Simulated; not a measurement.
# Bands, cutoff and cost in G0W0 for SbAs (honeycomb monolayer)

How do accuracy and time trade against each other in G0W0 on SbAs (honeycomb monolayer)?

Main program and level: unnamed code; G0W0 on PBE, plane waves, PAW; PAW set soft_1.

### 1. Starting point

The cell holds 2 atoms: 1 As and 1 Sb. Cell: a = 3.831 Å, b = 3.831 Å, c = 26.200 Å, α = 90.0°, β = 90.0°, γ = 120.0°. Vacuum lies along c.

The structure was relaxed with PBE-D3(BJ). The runs that relaxed it are not among those shown. Spin-orbit coupling is left out unless a step names it. The Coulomb interaction is cut off across the vacuum.

### 2. 163 empty bands, screening to 36 eV

Now the one-shot GW correction: screening in the RPA, then the self-energy of the levels asked for. This step takes PAW set soft_1 files.

input.yaml reads:

```yaml
crystal:
  lattice:
    - [3.8313664449, 0.0, 0.0]
    - [-1.9156832225, 3.3180606725, 0.0]
    - [0.0, 0.0, 26.2]
  atoms:
    - { symbol: As, position: [0.3333333333, 0.6666666667, 0.5289092242] }
    - { symbol: Sb, position: [0.6666666667, 0.3333333333, 0.4710907758] }
  periodic: [true, true, false]
kpoints:
  mp_grid: { grid: [6, 6, 1] }
hamiltonian:
  xc: pbe
  pseudopotentials: { kind: paw, paw: { folder: soft_1 } }
scf:
  occupations: { method: fixed }
gw:
  n_empty_bands: 163
  ecut_chi: 36
  qp_bands: [v2, c2]
  qp_kpoints: band_edges
  screening: { model: contour_deformation }
```

On the command line:

```console
dft run input.yaml --threads 4 --pin off --max-ram 17510MiB --backend cpu --events-out ev --progress --plain --runs-dir out
```

Numbers of over 12 decimals in the logs are rounded to 6 here.

What it wrote:

```text
Engine: dft, aarch64-unknown-linux-gnu
Pseudopotentials: kind: paw
Pseudopotential: As, paw, valence charge 15, recommended cutoff 420 eV (normal), soft_1/As.paw
Pseudopotential: Sb, paw, valence charge 15, recommended cutoff 420 eV (normal), soft_1/Sb.paw
Functional definition: PBE
  parameter kappa = 0.804
  parameter beta = 0.066725
  exchange = pbe_x(kappa = kappa, mu = beta*pi^2/3)
  correlation = pbe_c(beta = beta)
Crystal: 2 atoms, lattice volume = 333.073 Å³
Basis set: ecut = 420 eV, 6519 PW (Γ)
Bands: 19, of which v1, the nominal top of the filled ones, is band 15 counted from 1 (14 counted from 0)
Symmetry: 6 space group operations
Space group: P3m1 (ITA 156), of the structure as read, at distance tolerance 6.9e-5 Å
k-points: 7 of 36 (time reversal used)
Non-local potential: As, projectors of the file, l = 0: 2, l = 1: 2, l = 2: 3, l = 3: 1
Non-local potential: Sb, projectors of the file, l = 0: 2, l = 1: 2, l = 2: 2, l = 3: 1
PAW form: soft (Blöchl's): semilocal exchange-correlation on the pseudo side does not see the compensation charge
PAW one-centre angular grid: As, 590 points (default); XC on 64 Gauss nodes
PAW one-centre angular grid: Sb, 590 points (default); XC on 64 Gauss nodes
Initial density: superposition of atomic densities (neutral atoms: chi_scale 0, normalization atom)
Initial wavefunctions: pseudopotential atomic-orbital guess
Functional: x = pbe(κ = 0.804, μ = 0.219515), c = pbe(β = 0.066725)
iter 1 solved again at ethr=2.58e-3 eV; its pass at ethr=3.10e-3 eV (dr2=7.74e-1 eV) is discarded
SCF iter   1: F=—  HF=-11340.718899 eV  |F-HF|=—  |Δ(HF+E_count)|=         —  Δρ=1.05e-2  dr2=7.76e-1  ethr=2.58e-3  ⟨swp⟩=1.6  Hψ=864  notcnv=0  defer=9
preconditioner: auto → none  [insulator: Δε(μ)=1.636 eV  Ē_g=8.840 eV  n_scr=14 (ndim 8)  ℏωp=6.4 eV  f_vac=0.772  ε∞_Penn≈1.5]
SCF iter   2: F=—  HF=-11341.150903 eV  |F-HF|=—  |Δ(HF+E_count)|=   4.32e-1  Δρ=1.17e-2  dr2=5.00e0  ethr=2.58e-3  ⟨swp⟩=4.7  Hψ=440  notcnv=0  defer=10  recentre
SCF iter   3: F=—  HF=-11340.648708 eV  |F-HF|=—  |Δ(HF+E_count)|=   5.02e-1  Δρ=7.25e-3  dr2=3.63e-1  ethr=2.58e-3  ⟨swp⟩=4.3  Hψ=288  notcnv=0  defer=12
SCF iter   4: F=—  HF=-11340.610725 eV  |F-HF|=—  |Δ(HF+E_count)|=   3.80e-2  Δρ=4.25e-3  dr2=5.10e-2  ethr=1.21e-3  ⟨swp⟩=2.4  Hψ=212  notcnv=0  defer=13
SCF iter   5: F=—  HF=-11340.607117 eV  |F-HF|=—  |Δ(HF+E_count)|=   3.61e-3  Δρ=7.11e-4  dr2=5.65e-3  ethr=1.70e-4  ⟨swp⟩=3.3  Hψ=209  notcnv=0  defer=13
SCF iter   6: F=—  HF=-11340.606506 eV  |F-HF|=—  |Δ(HF+E_count)|=   6.11e-4  Δρ=3.47e-4  dr2=1.50e-4  ethr=1.88e-5  ⟨swp⟩=3.3  Hψ=210  notcnv=0  defer=13
SCF iter   7: F=—  HF=-11340.606527 eV  |F-HF|=—  |Δ(HF+E_count)|=   2.10e-5  Δρ=1.28e-4  dr2=6.12e-5  ethr=4.99e-7  ⟨swp⟩=3.7  Hψ=287  notcnv=0  defer=13
SCF iter   8: F=—  HF=-11340.606527 eV  |F-HF|=—  |Δ(HF+E_count)|=   6.11e-7  Δρ=1.50e-5  dr2=1.97e-6  ethr=2.04e-7  ⟨swp⟩=2.6  Hψ=164  notcnv=0  defer=13
SCF iter   9: F=—  HF=-11340.606527 eV  |F-HF|=—  |Δ(HF+E_count)|=   2.42e-7  Δρ=5.83e-6  dr2=1.17e-7  ethr=6.56e-9  ⟨swp⟩=3.6  Hψ=231  notcnv=0  defer=13
SCF iter  10: F=-11340.606527 eV  HF=-11340.606527 eV  |F-HF|=5.77e-9  |Δ(HF+E_count)|=   1.33e-8  Δρ=8.51e-7  dr2=7.42e-9  ethr=3.33e-10  ⟨swp⟩=13.0  Hψ=803  notcnv=0
SCF 1 converged in 10 iterations: F = -11340.606527 eV  dr2 = 7.42e-9
  greatest PAW one-centre occupation: 0.999 electrons in one spin orbital (limit 2), on the As atom at site 0 (counted from 0), in its partial waves of l = 2
NSCF: frozen V_eff on 7 k-points
G₀W₀ screening: q 1/7
[... further progress lines ...]
SCF converged after 10 iterations
Free energy (F): -11340.606527 eV
Harris-Foulkes:  -11340.606527 eV  (|F-HF|=5.77e-9)
Internal energy: -11340.606527 eV  (E = F + TS)
E sigma→0 (E₀):  -11340.606527 eV
Fermi energy:    -5.057844 eV
--- Per-component energies (eV) ---
  E_band       = -835.023664
  E_kinetic    = 258.527169
  E_local      = -39003.326109  (includes V_loc(G=0)·N_el)
  E_nonlocal   = -3.345288
  E_hartree    = 19272.575359
  E_xc         = -168.159976
  E_vxc        = -162.889026  (∫ρ·V_xc dr)
  E_paw        = -6556.930333  (= ΣΔE_a)
  E_vpaw       = -469.144727  (= ΣTr[D̂ρ^β])
  E_aug_tail   = 0.000133  (compensation charges beyond the density's cutoff)
  E_ewald      = 14860.052518
  E_smearing   = -0.000000  (= −TS)
  E_closure    = 0.000000  (closes the sum)
  Σ components = -11340.606527   (vs F -11340.606527, Δ=0.00e0)
--- Band table (eV; the first three rows and the last of 7) ---
  k-point 0: bands = [... 11 lower, -11.8507, -5.7224, -5.0578, -5.0578, -3.2518, -1.7285, -1.7285, -0.6149]
  k-point 1: bands = [... 11 lower, -11.8320, -7.0312, -5.6435, -5.5938, -2.9604, -1.4015 (-1.4015°), -1.2285, -0.1784]
  k-point 2: bands = [... 11 lower, -12.3681, -8.4075, -6.4392, -5.8851, -3.6288, -1.5959, -0.9472, 0.6606]
  k-point 6: bands = [... 11 lower, -13.5408, -9.0105, -7.1590, -6.7951, -3.4075, -1.3628, -0.6556, 2.2658]
  ° read free of the cell's end (the report's vacuum.weakly_bound_levels)
--- G₀W₀: contour deformation, 6 samples at zero and on the imaginary axis and 2 off it, 36 q-points, 163 empty bands' worth ---
  eigenvalues of the whole cell's RPA ε∞ on this k-mesh (on a slab, of 1 + 4πα/V) = 1.1534, 4.1535, 4.1535; static W/v taken at q = 0 is 0.466734
  gw.qp_kpoints: band_edges: 6 of 7 stored k-points solved, in 1 pass; an edge of the gap read off the rows below is read off those points alone
    valence top: of the k-points left out ik 5 came nearest to being solved in a further pass, in band 15 (counted from 1, as in the quasiparticle table): it holds the edge there only if its correction is more favourable than any solved in that band by at least 1.203 eV; those differ by 0.305 eV
    conduction bottom: of the k-points left out ik 5 came nearest to being solved in a further pass, in band 16 (counted from 1, as in the quasiparticle table): it holds the edge there only if its correction is more favourable than any solved in that band by at least 0.781 eV; those differ by 0.257 eV
    ik  band        ε_KS         Σx   Σc(E_QP)       V_xc       Z   E_QP_lin       E_QP  E_QP is
     0    14     -5.0578   -15.6640     1.1750   -14.4369  0.7288    -5.1100    -5.1099  root
     0    15     -5.0578   -15.6640     1.1750   -14.4369  0.7288    -5.1100    -5.1099  root
     0    16     -3.2518    -9.1342    -3.0709   -12.9780  0.7456    -2.4553    -2.4789  root
     0    17     -1.7285    -9.2681    -3.4850   -13.5580  0.7035    -0.8926    -0.9235  root
     1    14     -5.6435   -15.4731     1.3491   -14.0145  0.7230    -5.7534    -5.7530  root
     1    15     -5.5938   -13.5110     1.4895   -11.6647  0.7126    -5.9557    -5.9506  root
     1    16     -2.9604    -8.6892    -3.0470   -12.4339  0.7328    -2.2418    -2.2626  root
     1    17     -1.4015    -8.0124    -3.3105   -12.0351  0.7219    -0.6716    -0.6892  root
     2    14     -6.4392   -15.4785     1.6890   -13.6115  0.7113    -6.6184    -6.6173  root
     2    15     -5.8851   -14.5362     1.5212   -12.7569  0.7094    -6.1459    -6.1433  root
     2    16     -3.6288    -7.9176    -2.7630   -11.2237  0.7385    -3.0754    -3.0858  root
     2    17     -1.5959    -7.0128    -3.4899   -11.0718  0.7132    -1.0144    -1.0268  root
     3    14     -6.7480   -15.5098     1.8295   -13.4807  0.7062    -6.9494    -6.9476  root
     3    15     -6.6038   -14.3191     1.7657   -12.2395  0.6947    -6.9232    -6.9177  root
     3    16     -3.3089    -8.2133    -2.9777   -11.7764  0.7336    -2.7104    -2.7235  root
     3    17     -2.2305    -7.0959    -3.1198   -10.7490  0.7248    -1.6845    -1.6972  root
     4    14     -7.0795   -14.9536     1.7785   -12.9502  0.7003    -7.3066    -7.3044  root
     4    15     -5.5704   -14.3099     1.4747   -12.5603  0.7138    -5.8482    -5.8454  root
     4    16     -2.6141    -8.1484    -2.9747   -11.7468  0.7266    -1.9738    -1.9903  root
     4    17     -1.8808    -8.3948    -3.4117   -12.5248  0.7105    -1.1385    -1.1625  root
     6    14     -7.1590   -15.0947     2.1354   -12.7071  0.6723    -7.4152    -7.4111  root
     6    15     -6.7951   -14.8755     1.9141   -12.6624  0.6939    -7.0978    -7.0941  root
     6    16     -3.4075    -7.3283    -2.8651   -10.7092  0.7319    -2.8819    -2.8917  root
     6    17     -1.3628    -7.3279    -3.5668   -11.5041  0.6925    -0.7482    -0.7535  root
```

Wall time 64 s (4 threads of Arm Neoverse N1, shared host); peak memory 1.5 GiB.

Numbers from this step:

* bands summed: 178
* plane waves in the screening matrix: 151
* q-points in the mesh: 36
* G0W0 gap on the mesh: 2.024 eV
* k of the valence top: 0, 0, 0
* k of the conduction bottom: 0, 0.3333, 0
* starting gap on the mesh: 1.429 eV
* Z at the valence top: 0.7288
* Z at the conduction bottom: 0.7385
* least direct G0W0 gap on the computed points: 2.631 eV

The gap on the mesh goes from 1.43 eV to 2.02 eV, a correction of +0.59 eV. Between the two edge states, bare exchange in place of the xc potential would open the gap by 4.53 eV, and correlation takes back 3.94 eV.

### 3. 396 empty bands, screening to 65 eV

Bands and screening cutoff are moved together, since each hides the error of the other.

Edit input.yaml of step 2 so:

```diff
@@ -16,5 +16,6 @@
   occupations: { method: fixed }
+  convergence: { dr2_threshold: 1.0e-10 }
 gw:
-  n_empty_bands: 163
-  ecut_chi: 36
+  n_empty_bands: 396
+  ecut_chi: 65.0
   qp_bands: [v2, c2]
```

What it wrote:

```text
[...]
Crystal: 2 atoms, lattice volume = 333.073 Å³
Basis set: ecut = 420 eV, 6519 PW (Γ)
Bands: 19, of which v1, the nominal top of the filled ones, is band 15 counted from 1 (14 counted from 0)
Symmetry: 6 space group operations
[...]
k-points: 7 of 36 (time reversal used)
[...]
SCF iter  12: F=-11340.606527 eV  HF=-11340.606527 eV  |F-HF|=2.18e-11  |Δ(HF+E_count)|=  1.53e-10  Δρ=5.10e-8  dr2=1.10e-11  ethr=1.00e-12  ⟨swp⟩=13.0  Hψ=844  notcnv=0
SCF 1 converged in 12 iterations: F = -11340.606527 eV  dr2 = 1.10e-11
[...]
NSCF: frozen V_eff on 7 k-points
G₀W₀ screening: q 1/7
[... further progress lines ...]
SCF converged after 12 iterations
Free energy (F): -11340.606527 eV
[...]
Internal energy: -11340.606527 eV  (E = F + TS)
E sigma→0 (E₀):  -11340.606527 eV
Fermi energy:    -5.057924 eV
[...]
--- Band table (eV; the first three rows and the last of 7) ---
  k-point 0: bands = [... 11 lower, -11.8507, -5.7224, -5.0579, -5.0579, -3.2519, -1.7286, -1.7286, -0.6150]
  k-point 1: bands = [... 11 lower, -11.8321, -7.0313, -5.6436, -5.5938, -2.9604, -1.4016 (-1.4015°), -1.2286, -0.1785]
  k-point 2: bands = [... 11 lower, -12.3682, -8.4076, -6.4393, -5.8852, -3.6289, -1.5960, -0.9473, 0.6606]
  k-point 6: bands = [... 11 lower, -13.5409, -9.0105, -7.1591, -6.7952, -3.4075, -1.3629, -0.6556, 2.2658]
  ° read free of the cell's end (the report's vacuum.weakly_bound_levels)
[...]
0    14     -5.0579   -15.6640     0.8284   -14.4369  0.7246    -5.4616    -5.4566  root
     0    15     -5.0579   -15.6640     0.8284   -14.4369  0.7246    -5.4616    -5.4566  root
     0    16     -3.2519    -9.1342    -3.2925   -12.9780  0.7433    -2.6899    -2.7007  root
     0    17     -1.7286    -9.2681    -3.7456   -13.5580  0.7010    -1.1723    -1.1842  root
     1    14     -5.6436   -15.4731     1.0229   -14.0145  0.7194    -6.0860    -6.0792  root
     1    15     -5.5938   -13.5111     1.2502   -11.6647  0.7099    -6.2051    -6.1900  root
     1    16     -2.9604    -8.6892    -3.2656   -12.4339  0.7310    -2.4728    -2.4814  root
     1    17     -1.4016    -8.0124    -3.5364   -12.0351  0.7189    -0.9079    -0.9153  root
[...]
6    14     -7.1591   -15.0947     1.8967   -12.7071  0.6709    -7.6691    -7.6500  root
     6    15     -6.7952   -14.8755     1.6503   -12.6624  0.6923    -7.3727    -7.3580  root
     6    16     -3.4075    -7.3283    -3.0273   -10.7092  0.7309    -3.0497    -3.0539  root
     6    17     -1.3629    -7.3279    -3.7661   -11.5041  0.6899    -0.9481    -0.9528  root
```

Run time: 4.9 min. Hardware: 4 threads; peak memory 3.8 GiB; 19 min of CPU time.

Numbers from this step:

* bands summed: 411
* plane waves in the screening matrix: 425
* q-points in the mesh: 36
* G0W0 gap on the mesh: 2.192 eV
* k of the valence top: 0, 0, 0
* k of the conduction bottom: 0, 0.3333, 0
* starting gap on the mesh: 1.429 eV
* Z at the valence top: 0.7246
* Z at the conduction bottom: 0.7370
* least direct G0W0 gap on the computed points: 2.756 eV

Against the run with 6×6×1 mesh, 163 empty bands, screening to 36 eV, PAW set soft_1 files, the gap moves by +0.17 eV.

### 4. The runs together

Times are wall times on 4 threads of Arm Neoverse N1, shared host, good to a factor of about two.

| mesh | files | frequency | bands summed | cutoff (eV) | start (eV) | G0W0 (eV) | time | host memory (GiB) |
| --- | --- | --- | --- | --- | --- | --- | --- | --- |
| 6×6×1 | PAW set soft_1 | contour deformation | 178 | 36 | 1.429 | 2.024 | 64 s | 1.5 |
| 6×6×1 | PAW set soft_1 | contour deformation | 411 | 65 | 1.429 | 2.192 | 4.9 min | 3.8 |

How the two edges are built up, in eV (the quasiparticle level is the starting level plus Σx plus Σc less Vxc):

| run | edge | start | Σx | Σc | Vxc | Z | QP |
| --- | --- | --- | --- | --- | --- | --- | --- |
| 178 bands | valence top | -5.06 | -15.66 | 1.18 | -14.44 | 0.73 | -5.11 |
| 178 bands | conduction bottom | -3.63 | -7.92 | -2.76 | -11.22 | 0.74 | -3.09 |
| 411 bands | valence top | -5.06 | -15.66 | 0.83 | -14.44 | 0.72 | -5.46 |
| 411 bands | conduction bottom | -3.63 | -7.92 | -2.94 | -11.22 | 0.74 | -3.26 |

### 5. What came out

```yaml
178_bands_36_ev: 2.024 eV
411_bands_65_ev: 2.192 eV
estimated_limit_in_bands_and_cutoff: 2.32 eV
mesh_and_start: 6×6×1, PBE
```

**Reading.** A line in one over the bands through the two rungs gives 2.32 eV, +0.13 eV from the top rung; with two points alone it is an unchecked estimate. The rungs stand 0.30 eV (178 bands) and 0.13 eV (411 bands) from it. From 178 to 411 bands the gap moves by +0.17 eV while the time grows 4.6-fold. Σc changes by −0.35 eV at the valence top and −0.18 eV at the conduction bottom, so both edges matter. The mesh in the plane is coarse for a sheet; gap and any exciton binding can still move on denser ones. The many-body steps are scalar-relativistic: spin-orbit coupling is not in them.

[Paths, hosts, dates, memory and timing lines, banners, echoed tables and standing remarks are left out of the program output.]

[Logs are printed without paths, hosts, clocks, repeated set-up lines and the standing remarks that a program may print on its own settings, such as how far it seeks lower states.]

[Runs of the session that timed out or met a known fault of the program may be left out.]

[Cells called generated may have been cut or substituted from an entry of the Crystallography Open Database or the Materials Project.]

[Hosts, paths, dates, database ids (printed as entryN), source tags and the programs' standing remarks are cut or masked in the printed files.]
